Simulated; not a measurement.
# Calculated records

```xyz
5
Lattice="4.091 0.000 0.000 0.000 4.091 0.000 0.000 0.000 4.091" Properties=species:S:1:pos:R:3 pbc="T T T" subject="CsZnH3 (model cell, started as cubic perovskite with Zn in the octahedra): the cell at rest" method="DFT r2SCAN, scalar-relativistic, plane waves, PAW; PAW set soft_1" program="unnamed code" settings_of_one_run="cutoff 500 eV, 12×12×12 k-mesh, Methfessel-Paxton occupations, smearing width 0.2 eV, PAW set soft 1" cost="3 runs, 22 s in all on 4 threads of Arm Neoverse V1, shared host (the runs of this entry)" notes="The structure was built from a prototype and need not be the compound’s stable phase. Spin-orbit coupling is left out, which can matter for the heavy elements here. The starting cell was built on a prototype and not taken from a measurement, so the phase need not exist." space_group_after_relaxation_within_0p01_a="Pm-3m" lattice_constant_a="4.091 Å" lattice_constant_b="4.091 Å" lattice_constant_c="4.091 Å" volume_per_atom="13.7 Å³"
Cs    0.000    0.000    0.000
Zn    2.045    2.045    2.045
H     2.045    2.045    0.000
H     2.045    0.000    2.045
H     0.000    2.045    2.045
```

[Logs are printed without paths, hosts, clocks, repeated set-up lines and the standing remarks that a program may print on its own settings, such as how far it seeks lower states.]

[Hosts, paths, dates, database ids (printed as entryN), source tags and the programs' standing remarks are cut or masked in the printed files.]
